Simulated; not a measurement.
# TaV2 in the C11b ordering: lattice stability ahead of a resistivity run, part 2 of 4

The plan: relax TaV2 in the C11b ordering, check its phonons, and, if the lattice is stable, compute its Eliashberg function and ρ(T).

DFT PBEsol, scalar-relativistic, plane waves, PAW.

So far. Step 2 (Rough relaxation): The largest force is now 3.2e-4 eV/Å and the largest stress component 0.057 GPa. The relaxed cell has a = 3.051, c = 9.390 Å (conventional setting).

The structure was built from a prototype and need not be the compound's stable phase.

## (3) Relaxing cell and atoms

Lattice constant and positions set the bands and the force constants, so the cell is relaxed first.

The input, input.yaml:

```yaml
crystal:
  lattice:
    - [3.0505999876, 0.0, -1.6282e-06]
    - [0.0, 3.0505999876, -1.6282e-06]
    - [1.5253024996, 1.5253024996, 4.6949693226]
  atoms:
    - { symbol: Ta, position: [0.0, 0.0, 0.0] }
    - { symbol: V, position: [0.6785648947, 0.6785648947, 0.6428702107] }
    - { symbol: V, position: [0.3214351053, 0.3214351053, 0.3571297893] }
kpoints:
  mp_grid: { grid: [10, 10, 10] }
hamiltonian:
  xc: pbesol
scf:
  occupations: { method: gaussian, width: 0.1 }
output:
  forces: true
  stress: true
  eigenvalues: true
  write_density: true
  write_potential: true
  elf: true
  volumetric_format: npy
relax:
  adjacent_minimum: "off"
  f_tol: 0.005
  max_steps: 80
  cell: { stress_tol: 0.05 }
```

Run with:

```console
$ dft run input.yaml --threads 4 --pin off --max-ram 8192MiB --backend cpu --events-out ev --progress --plain --runs-dir out
```

Numbers of over 12 decimals in the logs are rounded to 6 here.

The program printed:

```text
[the first part of the log is left out]
  E_paw        = -10445.926117  (= ΣΔE_a)
  E_vpaw       = -510.765688  (= ΣTr[D̂ρ^β])
  E_aug_tail   = 0.000640  (compensation charges beyond the density's cutoff)
  E_ewald      = -4306.656038
  E_core_change = 0.513005  (= ΣΔE_core)
  E_smearing   = -0.019499  (= −TS)
  E_closure    = -0.000000  (closes the sum)
  Σ components = -15577.028076   (vs F -15577.028076, Δ=0.00e0)
--- Forces (eV/Å), atoms counted from 1 ---
  atom   1  Ta     0.00000000    -0.00000000     0.00000000
  atom   2  V      0.00000000     0.00000000     0.00049863
  atom   3  V     -0.00000000    -0.00000000    -0.00049863
  max |Σ_I F_I| component: 1.08e-19 eV/Å
--- Stress (GPa, compression-positive) ---
        0.027782       0.000000      -0.000000
        0.000000       0.027782      -0.000000
       -0.000000      -0.000000       0.025941
  P = ⅓ Tr σ = 0.0272 GPa (0.272 kbar)
--- Band table (eV; the first three rows and the last of 102) ---
[...]
--- Relaxed structure (4 steps of the walk, 3 accepted, 1 SCFs on fresh bases) ---
[...]
cell:  # Å, volume = 43.6633 Å³
    - [3.056536, -4.3534734279619e-13, -1.6313513305486076e-6]
    - [-4.3534734279639504e-13, 3.056536, -1.6313513305489917e-6]
    - [1.528270, 1.528270, 4.673658]
  atoms:
    - { symbol: Ta, position: [0, 0, 0] }
    - { symbol: V, position: [0.677800, 0.677800, 0.644401] }
    - { symbol: V, position: [0.322200, 0.322200, 0.355599] }
```

Wall time 6.8 s (4 threads of Intel Xeon Platinum 8375C at 2.90GHz (Ice Lake), shared host); peak memory 0.51 GiB; 24 s of CPU time.

The steps of the relaxation:

| step | energy less that of the first step (eV) | largest force component (eV/Å) | pressure (GPa) | volume (Å³) |
| --- | --- | --- | --- | --- |
| 1 | 0.0000 | 0.0772 | -0.12 | 43.69 |
| 2 | -0.0008 | 0.0289 | 0.46 | 43.57 |
| 3 | -0.0007 | 0.0302 | -0.51 | 43.78 |
| 4 | -0.0010 | 0.0005 | 0.03 | 43.66 |
| 5 | -0.0010 | 0.0005 | 0.03 | 43.66 |

The log counts 1 steps on a newly chosen plane-wave basis, not all of them marked here; energy and pressure can jump at such steps. Relaxation step 3 was tried and not accepted.

| conventional cell, symmetrised | before | after | change |
| --- | --- | --- | --- |
| a (Å) | 3.051 | 3.057 | +0.2 % |
| b (Å) | 3.051 | 3.057 | +0.2 % |
| c (Å) | 9.390 | 9.347 | -0.5 % |
| volume (Å³/atom) | 14.56 | 14.55 | -0.1 % |

Final coordinates:

```xyz
3
Lattice="3.0565 0.0000 0.0000 0.0000 3.0565 0.0000 1.5283 1.5283 4.6737" Properties=species:S:1:pos:R:3 pbc="T T T"
Ta    0.0000    0.0000    0.0000
V     3.0565    3.0565    3.0117
V     1.5283    1.5283    1.6619
```

Numbers from this step:

| Item | Value |
| --- | --- |
| pressure | 0.02717 GPa |
| volume per atom | 14.55 Å³ |

ELF in the ac plane of the conventional cell at fractional y = 0.000, with atoms of Ta and V within 0.2 Å of it. It is the smooth field of the valence electrons, not physical close to the nuclei.

Values, 24 rows by 14 columns, each cell a mean:
```
0.39 0.52 0.67 0.60 0.34 0.24 0.32 0.38 0.29 0.23 0.41 0.64 0.64 0.49
0.61 0.59 0.51 0.35 0.26 0.31 0.44 0.49 0.41 0.30 0.28 0.40 0.53 0.59
0.26 0.25 0.25 0.29 0.37 0.46 0.51 0.52 0.50 0.44 0.35 0.28 0.26 0.26
0.33 0.36 0.42 0.49 0.51 0.50 0.46 0.45 0.47 0.50 0.51 0.47 0.41 0.35
0.22 0.25 0.32 0.41 0.46 0.47 0.45 0.45 0.46 0.48 0.46 0.39 0.30 0.24
0.30 0.28 0.23 0.21 0.28 0.39 0.47 0.50 0.46 0.37 0.26 0.21 0.24 0.28
0.72 0.70 0.59 0.34 0.17 0.23 0.39 0.46 0.36 0.21 0.19 0.40 0.62 0.71
0.71 0.74 0.69 0.44 0.18 0.18 0.32 0.42 0.29 0.15 0.22 0.52 0.71 0.73
0.72 0.70 0.60 0.35 0.17 0.23 0.39 0.47 0.36 0.21 0.20 0.42 0.63 0.71
0.33 0.30 0.23 0.20 0.26 0.39 0.49 0.52 0.47 0.36 0.24 0.21 0.26 0.31
0.19 0.21 0.27 0.35 0.42 0.45 0.46 0.46 0.45 0.44 0.40 0.32 0.25 0.20
0.46 0.48 0.49 0.50 0.47 0.42 0.38 0.36 0.39 0.43 0.48 0.50 0.49 0.47
0.35 0.37 0.41 0.45 0.45 0.43 0.40 0.39 0.41 0.44 0.46 0.44 0.41 0.37
0.16 0.17 0.20 0.26 0.36 0.44 0.48 0.50 0.48 0.43 0.33 0.24 0.18 0.16
0.54 0.50 0.39 0.25 0.22 0.32 0.46 0.52 0.44 0.29 0.20 0.26 0.41 0.51
0.73 0.74 0.67 0.41 0.17 0.19 0.35 0.43 0.31 0.17 0.20 0.49 0.69 0.74
0.72 0.74 0.68 0.42 0.18 0.19 0.34 0.43 0.31 0.17 0.22 0.50 0.69 0.73
0.60 0.56 0.44 0.26 0.19 0.29 0.44 0.49 0.41 0.27 0.19 0.30 0.47 0.57
0.17 0.17 0.20 0.27 0.37 0.44 0.47 0.47 0.46 0.43 0.34 0.25 0.20 0.17
0.31 0.34 0.41 0.48 0.51 0.49 0.45 0.43 0.46 0.49 0.51 0.47 0.40 0.33
0.26 0.29 0.34 0.41 0.47 0.49 0.49 0.48 0.49 0.50 0.47 0.40 0.33 0.28
0.40 0.37 0.32 0.27 0.30 0.39 0.49 0.52 0.48 0.38 0.27 0.26 0.32 0.38
0.62 0.65 0.63 0.48 0.29 0.27 0.38 0.44 0.36 0.25 0.32 0.53 0.65 0.65
0.16 0.36 0.62 0.63 0.38 0.23 0.28 0.35 0.26 0.24 0.45 0.67 0.59 0.30
```
Columns run along a (3.1 Å), rows up along c (9.3 Å), edges of the conventional cell, whose origin can differ from the input's. Atoms in or near the plane, at fractional coordinates: Ta at (0.00, 0.00), V at (0.00, 0.32), V at (0.00, 0.68).

Valence density in the ac plane of the conventional cell at fractional y = 0.000, with atoms of Ta and V within 0.2 Å of it. It is the smooth field of the valence electrons, not physical close to the nuclei.

Ten steps, logarithmic in the rise over the least value, from '_' (0 e/Å³) to '@' (15 e/Å³), each cell a mean:
```
####**++--..______..==**####
**++++--....______..::==++**
::::....______________..::::
____________________________
____________________________
====--..____________..::--==
%%%%**==..__________::++##%%
@@@@%%++::________..--**%%@@
%%%%##==::__________::++##%%
====--..____________..::--==
____________________________
____________________________
____________________________
::....__________________....
****++--..__________..--++**
@@@@##++::________..--**%%@@
@@@@##++::________..--**%%@@
##**++--..__________..==++##
::::....______________....::
____________________________
..__________________________
====--::..__________..::--==
******==::..______..--++****
**####**--..____..::==**####
```
Columns run along a (3.1 Å), rows up along c (9.3 Å), edges of the conventional cell, whose origin can differ from the input's. Atoms in or near the plane, at fractional coordinates: Ta at (0.00, 0.00), V at (0.00, 0.32), V at (0.00, 0.68).

Electrostatic potential energy in the ac plane of the conventional cell at fractional y = 0.000, with atoms of Ta and V within 0.2 Å of it. With pseudopotentials it is smooth inside the atoms' cores, unlike the true potential.

Ten even steps from '0' (-37 eV) to '9' (20 eV), each cell a mean:
```
00036899985200
23468999997643
77889999999887
99999999999999
99999999999999
56789999999865
44457999997544
55447999986445
44457999997444
55689999999765
99999999999999
99999999999999
99999999999999
78899999999988
44578999998654
54447999986445
55447999986445
44468999998644
77899999999987
99999999999999
99999999999999
56689999998765
01257899986421
00036899975200
```
Columns run along a (3.1 Å; values clipped at the 3rd and 97th percentile), rows up along c (9.3 Å), edges of the conventional cell, whose origin can differ from the input's. Atoms in or near the plane, at fractional coordinates: Ta at (0.00, 0.00), V at (0.00, 0.32), V at (0.00, 0.68).

The largest force is now 5.0e-4 eV/Å and the largest stress component 0.028 GPa.

## (4) Tight relaxation

Residual forces and stress shift phonon frequencies, so the cell is relaxed again, with tight thresholds and the mesh and smearing of this input.

The input, input.yaml:

```yaml
crystal:
  lattice:
    - [3.0565359671, 0.0, -1.6314e-06]
    - [0.0, 3.0565359671, -1.6314e-06]
    - [1.528270478, 1.528270478, 4.6736582276]
  atoms:
    - { symbol: Ta, position: [0.0, 0.0, 0.0] }
    - { symbol: V, position: [0.6777997217, 0.6777997217, 0.6444005567] }
    - { symbol: V, position: [0.3222002783, 0.3222002783, 0.3555994433] }
kpoints:
  mp_grid: { grid: [10, 10, 10] }
hamiltonian:
  xc: pbesol
scf:
  occupations: { method: methfessel_paxton, width: 0.2 }
output:
  forces: true
  stress: true
  eigenvalues: true
relax:
  adjacent_minimum: "off"
  f_tol: 0.001
  max_steps: 60
  cell: { stress_tol: 0.01 }
```

The program printed:

```text
[the first part of the log is left out]
  E_paw        = -10445.928702  (= ΣΔE_a)
  E_vpaw       = -510.772844  (= ΣTr[D̂ρ^β])
  E_aug_tail   = 0.000639  (compensation charges beyond the density's cutoff)
  E_ewald      = -4306.578938
  E_core_change = 0.513005  (= ΣΔE_core)
  E_smearing   = 0.005273  (= −TS)
  E_closure    = -0.000000  (closes the sum)
  Σ components = -15577.016337   (vs F -15577.016337, Δ=0.00e0)
--- Forces (eV/Å), atoms counted from 1 ---
  atom   1  Ta     0.00000000     0.00000000     0.00000000
[...]
P = ⅓ Tr σ = -0.0000 GPa (-0.000 kbar)
--- Band table (eV; the first three rows and the last of 102) ---
[...]
--- Relaxed structure (5 steps of the walk, 5 accepted, 1 SCFs on fresh bases) ---
[...]
cell:  # Å, volume = 43.6564 Å³
    - [3.056291, -4.3532481959461503e-13, -1.631244636248832e-6]
    - [-4.3532481959460953e-13, 3.056291, -1.6312446362488217e-6]
    - [1.528148, 1.528148, 4.673672]
  atoms:
    - { symbol: Ta, position: [0, 0, 0] }
    - { symbol: V, position: [0.677945, 0.677945, 0.644110] }
    - { symbol: V, position: [0.322055, 0.322055, 0.355890] }
```

Wall time 6.6 s (4 threads); peak memory 0.5 GiB.

Little changed from the start: no atom moved by 0.005 Å and no cell edge by 0.1 %.

Numbers from this step:

```yaml
pressure: -2.07e-5 GPa
```

The largest force is now 3.6e-5 eV/Å and the largest stress component 4.8e-4 GPa, small enough for phonons.

(Part 2 of 4 ends here.)

[Logs are printed without paths, hosts, clocks, repeated set-up lines and the standing remarks that a program may print on its own settings, such as how far it seeks lower states.]

[Hosts, paths, dates, database ids (printed as entryN), source tags and the programs' standing remarks are cut or masked in the printed files.]
